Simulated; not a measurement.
## Slab bands of Au(111)-(√3×√3)R30°-Tl surface alloy

Aim: the slab bands of Au(111)-(√3×√3)R30°-Tl surface alloy, with their weight on the outer layers.

Program: an electronic-structure code. Level of theory: plane-wave DFT, PBE, built-in PAW, in the first sound run; inputs show where later runs differ. Results are calculated unless marked as measured.

**1. The starting structure**

The cell holds 15 atoms: 14 Au and 1 Tl. Cell: a = 4.997 Å, b = 4.997 Å, c = 28.022 Å, α = 90.0°, β = 90.0°, γ = 60.0°. Vacuum lies along c.

As a file:

```cif
data_structure
_symmetry_space_group_name_H-M 'P 1'
_symmetry_Int_Tables_number 1
_cell_length_a 4.9970
_cell_length_b 4.9970
_cell_length_c 28.0224
_cell_angle_alpha 90.000
_cell_angle_beta 90.000
_cell_angle_gamma 60.000
_cell_volume 605.96
loop_
_atom_site_label
_atom_site_type_symbol
_atom_site_fract_x
_atom_site_fract_y
_atom_site_fract_z
_atom_site_occupancy
Au1 Au 0.00000 0.33333 0.32117 1
Au2 Au 0.33333 0.66667 0.32117 1
Au3 Au 0.66667 0.00000 0.32117 1
Au4 Au 0.00000 0.00000 0.40523 1
Au5 Au 0.33333 0.33333 0.40523 1
Au6 Au 0.66667 0.66667 0.40523 1
Au7 Au 0.00000 0.66667 0.48929 1
Au8 Au 0.33333 0.00000 0.48929 1
Au9 Au 0.66667 0.33333 0.48929 1
Au10 Au 0.00000 0.33333 0.57336 1
Au11 Au 0.33333 0.66667 0.57336 1
Au12 Au 0.66667 0.00000 0.57336 1
Au13 Au 0.00000 0.00000 0.65742 1
Au14 Au 0.33333 0.33333 0.65742 1
Tl15 Tl 0.66667 0.66667 0.67883 1
```

**2. Relaxation**

The structure is relaxed first, because levels and dipoles at a surface follow the positions of the outer atoms.

input.yaml

```yaml
crystal:
  lattice:
    - [4.9969590753, 0.0, 0.0]
    - [2.4984795376, 4.3274935009, 0.0]
    - [0.0, 0.0, 28.0223563932]
  atoms:
    - { symbol: Au, position: [0.0, 0.33333333, 0.3211721339] }
    - { symbol: Au, position: [0.33333333, 0.66666667, 0.3211721339] }
    - { symbol: Au, position: [0.66666667, 0.0, 0.3211721339] }
    - { symbol: Au, position: [0.0, 0.0, 0.4052331981] }
    - { symbol: Au, position: [0.33333333, 0.33333333, 0.4052331981] }
    - { symbol: Au, position: [0.66666667, 0.66666667, 0.4052331981] }
    - { symbol: Au, position: [0.0, 0.66666667, 0.4892942622] }
    - { symbol: Au, position: [0.33333333, 0.0, 0.4892942622] }
    - { symbol: Au, position: [0.66666667, 0.33333333, 0.4892942622] }
    - { symbol: Au, position: [0.0, 0.33333333, 0.5733553263] }
    - { symbol: Au, position: [0.33333333, 0.66666667, 0.5733553263] }
    - { symbol: Au, position: [0.66666667, 0.0, 0.5733553263] }
    - { symbol: Au, position: [0.0, 0.0, 0.6574163905] }
    - { symbol: Au, position: [0.33333333, 0.33333333, 0.6574163905] }
    - { symbol: Tl, position: [0.66666667, 0.66666667, 0.6788278661] }
kpoints:
  mp_grid: { grid: [12, 12, 1] }
hamiltonian:
  xc: pbe
scf:
  occupations: { method: fermi_dirac, width: 0.1 }
  convergence: { dr2_threshold: 1.0e-08 }
efield:
  axis: 3
  dipole_correction: true
  ramp_position: 0.97
  ramp_width: 0.06
relax:
  f_tol: 0.01
  max_steps: 60
  constraints: [{ sites: [0, 1, 2, 3, 4, 5] }]
output:
  write_potential: true
  write_density: true
  volumetric_format: npy
```

The run is started by

```sh
> dft run input.yaml --threads 4 --pin off --max-ram 12288MiB --backend cpu --events-out ev --progress --plain --runs-dir out
```

Numbers of over 12 decimals in the logs are rounded to 6 here.

Output:

```text
Engine: dft, x86_64-unknown-linux-gnu
Pseudopotentials: kind: paw
Pseudopotential: Au, paw, valence charge 19, recommended cutoff 420 eV (normal), Au.paw
Pseudopotential: Tl, paw, valence charge 13, recommended cutoff 420 eV (normal), Tl.paw
Functional definition: PBE
  parameter kappa = 0.804
  parameter beta = 0.066725
  exchange = pbe_x(kappa = kappa, mu = beta*pi^2/3)
  correlation = pbe_c(beta = beta)
Crystal: 15 atoms, lattice volume = 605.964 Å³
Basis set: ecut = 420 eV, 11883 PW (Γ), exchange–correlation on 72×72×384 points (8 copies of the dense FFT grid, shifted against one another)
Bands: 168, of which v1, the nominal top of the filled ones, is band 140 counted from 1 (139 counted from 0)
Symmetry: 6 space group operations
Space group: P31m (ITA 157), of the structure as read, at distance tolerance 8.5e-5 Å
k-points: 19 of 144 (time reversal used)
Non-local potential: Au, projectors of the file, l = 0: 3, l = 1: 2, l = 2: 2, l = 3: 1
Non-local potential: Tl, projectors of the file, l = 0: 2, l = 1: 2, l = 2: 2, l = 3: 1
PAW form: soft (Blöchl's): semilocal exchange-correlation on the pseudo side does not see the compensation charge
PAW one-centre angular grid: Au, 590 points (default); XC on 64 Gauss nodes
PAW one-centre angular grid: Tl, 590 points (default); XC on 64 Gauss nodes
Initial density: superposition of atomic densities (neutral atoms: chi_scale 0, normalization atom), corrected by the library's trained network
Initial wavefunctions: pseudopotential atomic-orbital guess
Functional: x = pbe(κ = 0.804, μ = 0.219515), c = pbe(β = 0.066725)
SCF iter   1: F=—  HF=-195533.130004 eV  |F-HF|=—  |Δ(HF+E_count)|=         —  Δρ=2.76e-3  dr2=1.09e0  ethr=1.77e-3  p=0.064 e·Å  D=1.90e-2 V/Å  ΔV_dip=-0.53 eV  dr2_dipole=2.05e-1  V_vac-E_F(+/−)=4.10/4.64 eV  ⟨swp⟩=6.9  Hψ=12785  notcnv=0  defer=200
efield: sawtooth ramp at fractional position 0.9700 (set: `efield.ramp_position`, or a place that a band, a saddle search or an elastic batch's reference lends), width 0.0600; the density the first Hamiltonian is built on has a dipole p = 0.064 e·Å; the dipole correction subtracts the counter field D = 1.90e-2 V/Å, which shifts the + side's vacuum level by -0.53 eV against the − side's; the planar-averaged density in the ramp window peaks in size at 2.4e-5 e/Å³
preconditioner: auto → LDOS  [metal: Δε(μ)=0.012 eV  Ē_g=9.373 eV  σ=0.100 eV  W_gap=0.03  n_scr=122 (ndim 8)  ℏωp=19.5 eV  f_vac=0.532  D(μ)=5.01/eV (n_scr^D=10)  β→1.0]
SCF iter   2: F=—  HF=-195533.108389 eV  |F-HF|=—  |Δ(HF+E_count)|=   2.16e-2  Δρ=1.50e-3  dr2=3.79e-2  ethr=3.92e-4  p=0.114 e·Å  D=3.42e-2 V/Å  ΔV_dip=-0.96 eV  dr2_dipole=1.24e-5  V_vac-E_F(+/−)=4.21/5.16 eV  ⟨swp⟩=2.1  Hψ=4000  notcnv=0  defer=307
SCF iter   3: F=—  HF=-195533.109031 eV  |F-HF|=—  |Δ(HF+E_count)|=   6.43e-4  Δρ=6.93e-4  dr2=8.01e-3  ethr=1.36e-5  p=0.108 e·Å  D=3.24e-2 V/Å  ΔV_dip=-0.91 eV  dr2_dipole=2.88e-4  V_vac-E_F(+/−)=4.19/5.10 eV  ⟨swp⟩=2.8  Hψ=5659  notcnv=0  defer=307
SCF iter   4: F=—  HF=-195533.107640 eV  |F-HF|=—  |Δ(HF+E_count)|=   1.39e-3  Δρ=1.75e-4  dr2=3.40e-4  ethr=2.87e-6  p=0.113 e·Å  D=3.37e-2 V/Å  ΔV_dip=-0.94 eV  dr2_dipole=8.84e-6  V_vac-E_F(+/−)=4.20/5.14 eV  ⟨swp⟩=2.4  Hψ=4704  notcnv=0  defer=307
SCF iter   5: F=—  HF=-195533.107578 eV  |F-HF|=—  |Δ(HF+E_count)|=   6.26e-5  Δρ=4.18e-5  dr2=1.69e-5  ethr=1.22e-7  p=0.113 e·Å  D=3.38e-2 V/Å  ΔV_dip=-0.95 eV  dr2_dipole=1.95e-6  V_vac-E_F(+/−)=4.20/5.15 eV  ⟨swp⟩=2.7  Hψ=4935  notcnv=0  defer=307
SCF iter   6: F=—  HF=-195533.107711 eV  |F-HF|=—  |Δ(HF+E_count)|=   1.34e-4  Δρ=1.76e-5  dr2=3.86e-6  ethr=6.06e-9  p=0.114 e·Å  D=3.39e-2 V/Å  ΔV_dip=-0.95 eV  dr2_dipole=1.96e-7  V_vac-E_F(+/−)=4.20/5.15 eV  ⟨swp⟩=2.6  Hψ=5689  notcnv=0  defer=301
SCF iter   7: F=—  HF=-195533.107711 eV  |F-HF|=—  |Δ(HF+E_count)|=   1.84e-7  Δρ=5.04e-6  dr2=3.17e-7  ethr=1.38e-9  p=0.114 e·Å  D=3.40e-2 V/Å  ΔV_dip=-0.95 eV  dr2_dipole=2.31e-8  V_vac-E_F(+/−)=4.20/5.15 eV  ⟨swp⟩=2.2  Hψ=4451  notcnv=0  defer=301
SCF iter   8: F=—  HF=-195533.107711 eV  |F-HF|=—  |Δ(HF+E_count)|=   1.12e-7  Δρ=1.91e-6  dr2=3.83e-8  ethr=1.14e-10  p=0.114 e·Å  D=3.40e-2 V/Å  ΔV_dip=-0.95 eV  dr2_dipole=7.47e-10  V_vac-E_F(+/−)=4.20/5.15 eV  ⟨swp⟩=2.7  Hψ=5638  notcnv=0  defer=300
SCF iter   9: F=-195533.107711 eV  HF=-195533.107711 eV  |F-HF|=1.05e-8  |Δ(HF+E_count)|=   5.87e-8  Δρ=5.67e-7  dr2=4.36e-9  ethr=3.58e-12  p=0.114 e·Å  D=3.40e-2 V/Å  ΔV_dip=-0.95 eV  dr2_dipole=3.66e-11  V_vac-E_F(+/−)=4.20/5.15 eV  ⟨swp⟩=10.1  Hψ=21783  notcnv=0
SCF 1 converged in 9 iterations: F = -195533.107711 eV  dr2 = 4.36e-9
  greatest PAW one-centre occupation: 1.000 electrons in one spin orbital (limit 2), on the Au atom at site 8 (counted from 0), in its partial waves of l = 0
relax step   1: F+E_penalty+E_count = -195533.10771142 eV  Δ(F+E_penalty+E_count) = +0.000e0 eV  max|allowed force component| = 5.223e-1 eV/Å  Δτ_max = 0.0000 Å  (9 SCF iters, accepted)
Initial density: handed on by an earlier stage of this run
Initial wavefunctions: those handed on with the density
iter 1 solved again at ethr=1.91e-5 eV; its pass at ethr=3.10e-3 eV (dr2=5.33e-2 eV) is discarded
SCF iter   1: F=—  HF=-195533.247856 eV  |F-HF|=—  |Δ(HF+E_count)|=         —  Δρ=3.11e-3  dr2=5.68e-2  ethr=1.91e-5  p=0.114 e·Å  D=3.40e-2 V/Å  ΔV_dip=-0.95 eV  dr2_dipole=1.95e-3  V_vac-E_F(+/−)=4.22/5.17 eV  ⟨swp⟩=2.1  Hψ=12585  notcnv=0  defer=295
efield: sawtooth ramp at fractional position 0.9700 (set: `efield.ramp_position`, or a place that a band, a saddle search or an elastic batch's reference lends), width 0.0600; the density the first Hamiltonian is built on has a dipole p = 0.114 e·Å; the dipole correction subtracts the counter field D = 3.40e-2 V/Å, which shifts the + side's vacuum level by -0.95 eV against the − side's; the planar-averaged density in the ramp window peaks in size at 1.6e-5 e/Å³
preconditioner: auto → LDOS  [metal: Δε(μ)=0.039 eV  Ē_g=9.425 eV  σ=0.100 eV  W_gap=0.10  n_scr=122 (ndim 8)  ℏωp=19.5 eV  f_vac=0.528  D(μ)=4.93/eV (n_scr^D=10)  β→1.0]
SCF iter   2: F=—  HF=-195533.248618 eV  |F-HF|=—  |Δ(HF+E_count)|=   7.62e-4  Δρ=1.87e-3  dr2=5.71e-2  ethr=1.91e-5  p=0.126 e·Å  D=3.75e-2 V/Å  ΔV_dip=-1.05 eV  dr2_dipole=6.50e-3  V_vac-E_F(+/−)=4.11/5.16 eV  ⟨swp⟩=2.2  Hψ=5062  notcnv=0  defer=295
SCF iter   3: F=—  HF=-195533.236364 eV  |F-HF|=—  |Δ(HF+E_count)|=   1.23e-2  Δρ=3.62e-4  dr2=1.87e-3  ethr=1.91e-5  p=0.122 e·Å  D=3.65e-2 V/Å  ΔV_dip=-1.02 eV  dr2_dipole=5.61e-4  V_vac-E_F(+/−)=4.14/5.16 eV  ⟨swp⟩=2.0  Hψ=4761  notcnv=0  defer=295
[...]
SCF 3 converged in 9 iterations: F = -195533.315273 eV  dr2 = 2.60e-9
relax step   3: F+E_penalty+E_count = -195533.31527295 eV  Δ(F+E_penalty+E_count) = -7.887e-2 eV  max|allowed force component| = 2.147e-1 eV/Å  Δτ_max = 0.1910 Å  (9 SCF iters, accepted)
[...]
relax step   4: F+E_penalty+E_count = -195533.35242007 eV  Δ(F+E_penalty+E_count) = -3.715e-2 eV  max|allowed force component| = 8.662e-2 eV/Å  Δτ_max = 0.1946 Å  (9 SCF iters, accepted)
[...]
relax step   5: F+E_penalty+E_count = -195533.35914063 eV  Δ(F+E_penalty+E_count) = -6.721e-3 eV  max|allowed force component| = 8.580e-3 eV/Å  Δτ_max = 0.1211 Å  (8 SCF iters, accepted)
SCF iter   1: F=—  HF=-195533.359035 eV  |F-HF|=—  |Δ(HF+E_count)|=         —  Δρ=9.19e-5  dr2=3.73e-5  ethr=2.58e-7  p=0.154 e·Å  D=4.59e-2 V/Å  ΔV_dip=-1.29 eV  dr2_dipole=1.13e-7  V_vac-E_F(+/−)=3.90/5.19 eV  ⟨swp⟩=3.2  Hψ=7153  notcnv=0  defer=295
efield: sawtooth ramp at fractional position 0.9700 (set: `efield.ramp_position`, or a place that a band, a saddle search or an elastic batch's reference lends), width 0.0600; the density the first Hamiltonian is built on has a dipole p = 0.154 e·Å; the dipole correction subtracts the counter field D = 4.59e-2 V/Å, which shifts the + side's vacuum level by -1.29 eV against the − side's; the planar-averaged density in the ramp window peaks in size at 1.5e-5 e/Å³
preconditioner: auto → LDOS  [metal: Δε(μ)=0.011 eV  Ē_g=9.231 eV  σ=0.100 eV  W_gap=0.03  n_scr=122 (ndim 8)  ℏωp=19.5 eV  f_vac=0.515  D(μ)=5.15/eV (n_scr^D=10)  β→1.0]
SCF iter   2: F=—  HF=-195533.359041 eV  |F-HF|=—  |Δ(HF+E_count)|=   5.67e-6  Δρ=6.03e-5  dr2=4.47e-5  ethr=1.34e-8  p=0.154 e·Å  D=4.61e-2 V/Å  ΔV_dip=-1.29 eV  dr2_dipole=2.88e-6  V_vac-E_F(+/−)=3.90/5.19 eV  ⟨swp⟩=3.0  Hψ=5928  notcnv=0  defer=295
SCF iter   3: F=—  HF=-195533.359040 eV  |F-HF|=—  |Δ(HF+E_count)|=   1.14e-6  Δρ=1.51e-5  dr2=2.78e-6  ethr=1.34e-8  p=0.154 e·Å  D=4.61e-2 V/Å  ΔV_dip=-1.29 eV  dr2_dipole=4.02e-7  V_vac-E_F(+/−)=3.90/5.19 eV  ⟨swp⟩=2.2  Hψ=4741  notcnv=0  defer=295
SCF iter   4: F=—  HF=-195533.359191 eV  |F-HF|=—  |Δ(HF+E_count)|=   1.51e-4  Δρ=6.72e-6  dr2=6.10e-7  ethr=9.98e-10  p=0.154 e·Å  D=4.61e-2 V/Å  ΔV_dip=-1.29 eV  dr2_dipole=3.86e-9  V_vac-E_F(+/−)=3.90/5.19 eV  ⟨swp⟩=2.9  Hψ=5862  notcnv=0  defer=295
SCF iter   5: F=—  HF=-195533.359191 eV  |F-HF|=—  |Δ(HF+E_count)|=   7.96e-8  Δρ=2.03e-6  dr2=3.93e-8  ethr=2.18e-10  p=0.154 e·Å  D=4.61e-2 V/Å  ΔV_dip=-1.29 eV  dr2_dipole=1.75e-9  V_vac-E_F(+/−)=3.90/5.19 eV  ⟨swp⟩=2.0  Hψ=4615  notcnv=0  defer=295
SCF iter   6: F=-195533.359191 eV  HF=-195533.359191 eV  |F-HF|=5.53e-10  |Δ(HF+E_count)|=   4.86e-9  Δρ=4.76e-7  dr2=3.86e-9  ethr=3.58e-12  p=0.154 e·Å  D=4.61e-2 V/Å  ΔV_dip=-1.29 eV  dr2_dipole=8.33e-10  V_vac-E_F(+/−)=3.90/5.19 eV  ⟨swp⟩=9.9  Hψ=21687  notcnv=0
SCF 6 converged in 6 iterations: F = -195533.359191 eV  dr2 = 3.86e-9
relax step   6: F+E_penalty+E_count = -195533.35919091 eV  Δ(F+E_penalty+E_count) = -5.028e-5 eV  max|allowed force component| = 8.920e-4 eV/Å  Δτ_max = 0.0110 Å  (6 SCF iters, accepted)
NSCF: frozen V_eff on 19 k-points
the band table was solved once a step of the walk had ended and its energy, with any forces and stress, was formed, with the checks that follow a solve (15644 applications of the Hamiltonian). They found nothing against the state; the energy, forces and stress were not computed again (output.eigenvalues in the input reference)
WARN: The output density's exchange-correlation potential varies sharply where the density is thin. Do not read a vacuum level from v_tot or v_xc, or from such a field of the output density. On a cell that repeats whose density bears no net charge and no dipole along the vacuum's axis use v_es (v_loc + v_h of the components); under efield.dipole_correction with no amplitude use v_es + v_field, which holds any externa [...]
SCF converged after 6 iterations
Free energy (F): -195533.359191 eV
Harris-Foulkes:  -195533.359191 eV  (|F-HF|=5.53e-10)
Internal energy: -195533.193869 eV  (E = F + TS)
E sigma→0 (E₀):  -195533.276530 eV
Entropy (-TS):   -0.165322 eV (-11.021 meV/atom)
Fermi energy:    6.003041 eV
Dipole field:    D = 0.046064 V/Å  (p = 0.154259 e·Å, saw-weighted, corrected)
Work function:   Φ+ = 3.8976 eV   Φ− = 5.1884 eV
Levels:          The Fermi level and band energies are counted from a zero that moves with the ramp; work functions are not
--- Per-component energies (eV) ---
  E_band       = -6764.778243
  E_kinetic    = 8795.815498
  E_local      = -518449.566366  (includes V_loc(G=0)·N_el)
  E_nonlocal   = 1357.361020
  E_hartree    = 255427.059002
  E_xc         = -3417.172708
  E_vxc        = -3987.279744  (∫ρ·V_xc dr)
  E_paw        = -146060.109043  (= ΣΔE_a)
  E_vpaw       = -5338.417940  (= ΣTr[D̂ρ^β])
  E_aug_tail   = 0.020268  (compensation charges beyond the density's cutoff)
  E_efield     = 0.003553  (sawtooth field / dipole correction)
  E_vefield    = 3.156927  (∫n·V_field dr)
  E_ewald      = 206813.394908
  E_smearing   = -0.165322  (= −TS)
  E_closure    = 0.000000  (closes the sum)
  Σ components = -195533.359191   (vs F -195533.359191, Δ=0.00e0)
--- Forces (eV/Å), atoms counted from 1 ---
  atom   1  Au     0.00061912    -0.00107234    -0.47887937
  atom   2  Au    -0.00123823    -0.00000000    -0.47887937
  atom   3  Au     0.00061912     0.00107234    -0.47887937
  atom   4  Au    -0.00000000    -0.00000000     0.48176431
  atom   5  Au     0.00000000    -0.00000000     0.48176431
  atom   6  Au     0.00000000    -0.00000000     0.47368476
  atom   7  Au    -0.00000907    -0.00000000     0.00001065
  atom   8  Au     0.00000453    -0.00000785     0.00001065
  atom   9  Au     0.00000453     0.00000785     0.00001065
  atom  10  Au    -0.00044599     0.00077248    -0.00016754
  atom  11  Au     0.00089198     0.00000000    -0.00016754
  atom  12  Au    -0.00044599    -0.00077248    -0.00016754
  atom  13  Au    -0.00000000    -0.00000000    -0.00034696
  atom  14  Au    -0.00000000    -0.00000000    -0.00034696
  atom  15  Tl    -0.00000000    -0.00000000     0.00053348
  max |Σ_I F_I| component: 5.58e-5 eV/Å
--- Band table (eV; the first three rows and the last of 19) ---
  k-point 0: bands = [... 136 lower, 5.4937, 7.4458, 8.3929, 8.7457, 8.7457, 8.8936, 8.9252, 8.9252, ... 24 higher]
  k-point 1: bands = [... 136 lower, 5.6866, 7.3120, 7.9001, 8.2786, 8.3761, 8.4126, 8.6522, 8.8664, ... 24 higher]
  k-point 2: bands = [... 136 lower, 6.0298, 6.7140, 7.0442, 7.5696, 7.9467, 7.9764, 8.2316, 8.3131, ... 24 higher]
  k-point 18: bands = [... 136 lower, 4.0395, 4.0930, 4.2515, 4.2515, 5.2999, 5.7120, 5.7120, 7.0291, ... 24 higher]
--- Relaxed structure (6 steps of the walk, 6 accepted, 0 SCFs on fresh bases) ---
  F+E_penalty+E_count = -195533.35919091 eV   max|allowed force component| = 8.920e-4 eV/Å
  atoms:
    - { symbol: Au, position: [1.6666666935449825e-9, 0.333333, 0.3211721339] }
    - { symbol: Au, position: [0.333333, 0.666667, 0.3211721339] }
    - { symbol: Au, position: [0.666667, 1.666666673807684e-9, 0.3211721339] }
    - { symbol: Au, position: [0.0, 0.0, 0.405233] }
    - { symbol: Au, position: [0.333333, 0.333333, 0.405233] }
    - { symbol: Au, position: [0.666667, 0.666667, 0.405233] }
    - { symbol: Au, position: [-0.000130527, 0.666667, 0.492511] }
    - { symbol: Au, position: [0.333464, -0.000130527, 0.492511] }
    - { symbol: Au, position: [0.666667, 0.333464, 0.492511] }
    - { symbol: Au, position: [-0.00288952, 0.336223, 0.580631] }
    - { symbol: Au, position: [0.336223, 0.666667, 0.580631] }
    - { symbol: Au, position: [0.666667, -0.00288952, 0.580631] }
    - { symbol: Au, position: [1.0988599278746349e-18, -2.1977198557272533e-18, 0.666587] }
    - { symbol: Au, position: [0.333333, 0.333333, 0.666587] }
    - { symbol: Tl, position: [0.666667, 0.666667, 0.704253] }
```

Wall time 3.3 min (4 threads of Intel Xeon Platinum 8559C (Emerald Rapids), shared host); peak memory 2.9 GiB; 13 min of CPU time.

Relaxation path:

```csv
step,energy less that of the first step (eV),largest force component (eV/Å)
1,0.0000,0.5223
2,-0.1287,0.3499
3,-0.2076,0.2147
4,-0.2447,0.0866
5,-0.2514,0.0086
6,-0.2515,0.0009
```

Forces are held to the 6 operations that the run works with; a distortion that breaks them can't arise in this run.

The atoms that moved most (Å):

```csv
atom,dx,dy,dz,length
Tl15,0.000,0.000,0.712,0.712
Au14,0.000,0.000,0.257,0.257
Au13,0.000,0.000,0.257,0.257
Au11,0.014,0.000,0.204,0.204
Au12,-0.007,-0.013,0.204,0.204
Au10,-0.007,0.013,0.204,0.204
Au7,-0.001,0.000,0.090,0.090
Au8,0.000,-0.001,0.090,0.090
```

Final coordinates:

```cif
data_structure
_symmetry_space_group_name_H-M 'P 1'
_symmetry_Int_Tables_number 1
_cell_length_a 4.9970
_cell_length_b 4.9970
_cell_length_c 28.0224
_cell_angle_alpha 90.000
_cell_angle_beta 90.000
_cell_angle_gamma 60.000
_cell_volume 605.96
loop_
_atom_site_label
_atom_site_type_symbol
_atom_site_fract_x
_atom_site_fract_y
_atom_site_fract_z
_atom_site_occupancy
Au1 Au 0.00000 0.33333 0.32117 1
Au2 Au 0.33333 0.66667 0.32117 1
Au3 Au 0.66667 0.00000 0.32117 1
Au4 Au 0.00000 0.00000 0.40523 1
Au5 Au 0.33333 0.33333 0.40523 1
Au6 Au 0.66667 0.66667 0.40523 1
Au7 Au 0.99987 0.66667 0.49251 1
Au8 Au 0.33346 0.99987 0.49251 1
Au9 Au 0.66667 0.33346 0.49251 1
Au10 Au 0.99711 0.33622 0.58063 1
Au11 Au 0.33622 0.66667 0.58063 1
Au12 Au 0.66667 0.99711 0.58063 1
Au13 Au 0.00000 0.00000 0.66659 1
Au14 Au 0.33333 0.33333 0.66659 1
Tl15 Tl 0.66667 0.66667 0.70425 1
```

This step gave:

```
energy at zero smearing        : -195533.2765 eV
work function, upper face      : 3.898 eV
work function, lower face      : 5.188 eV
dipole along the normal        : 0.1543 e·Å
step between the vacuum levels : -1.291 eV
```

The relaxation took 6 steps and lowered the energy by 0.25 eV; the largest force on the free atoms ends at 8.9e-4 eV/Å.

The work function of the upper face is 3.90 eV.

(Continued in part 2 of 3.)

[Logs are printed without paths, hosts, clocks, repeated set-up lines and the standing remarks that a program may print on its own settings, such as how far it seeks lower states.]

[Hosts, paths, dates, database ids (printed as entryN), source tags and the programs' standing remarks are cut or masked in the printed files.]

[Maps of the electrostatic potential energy from the program leave out the sawtooth potential of an applied field or a dipole correction, so their vacuum need not be flat; planar profiles and work functions include it.]
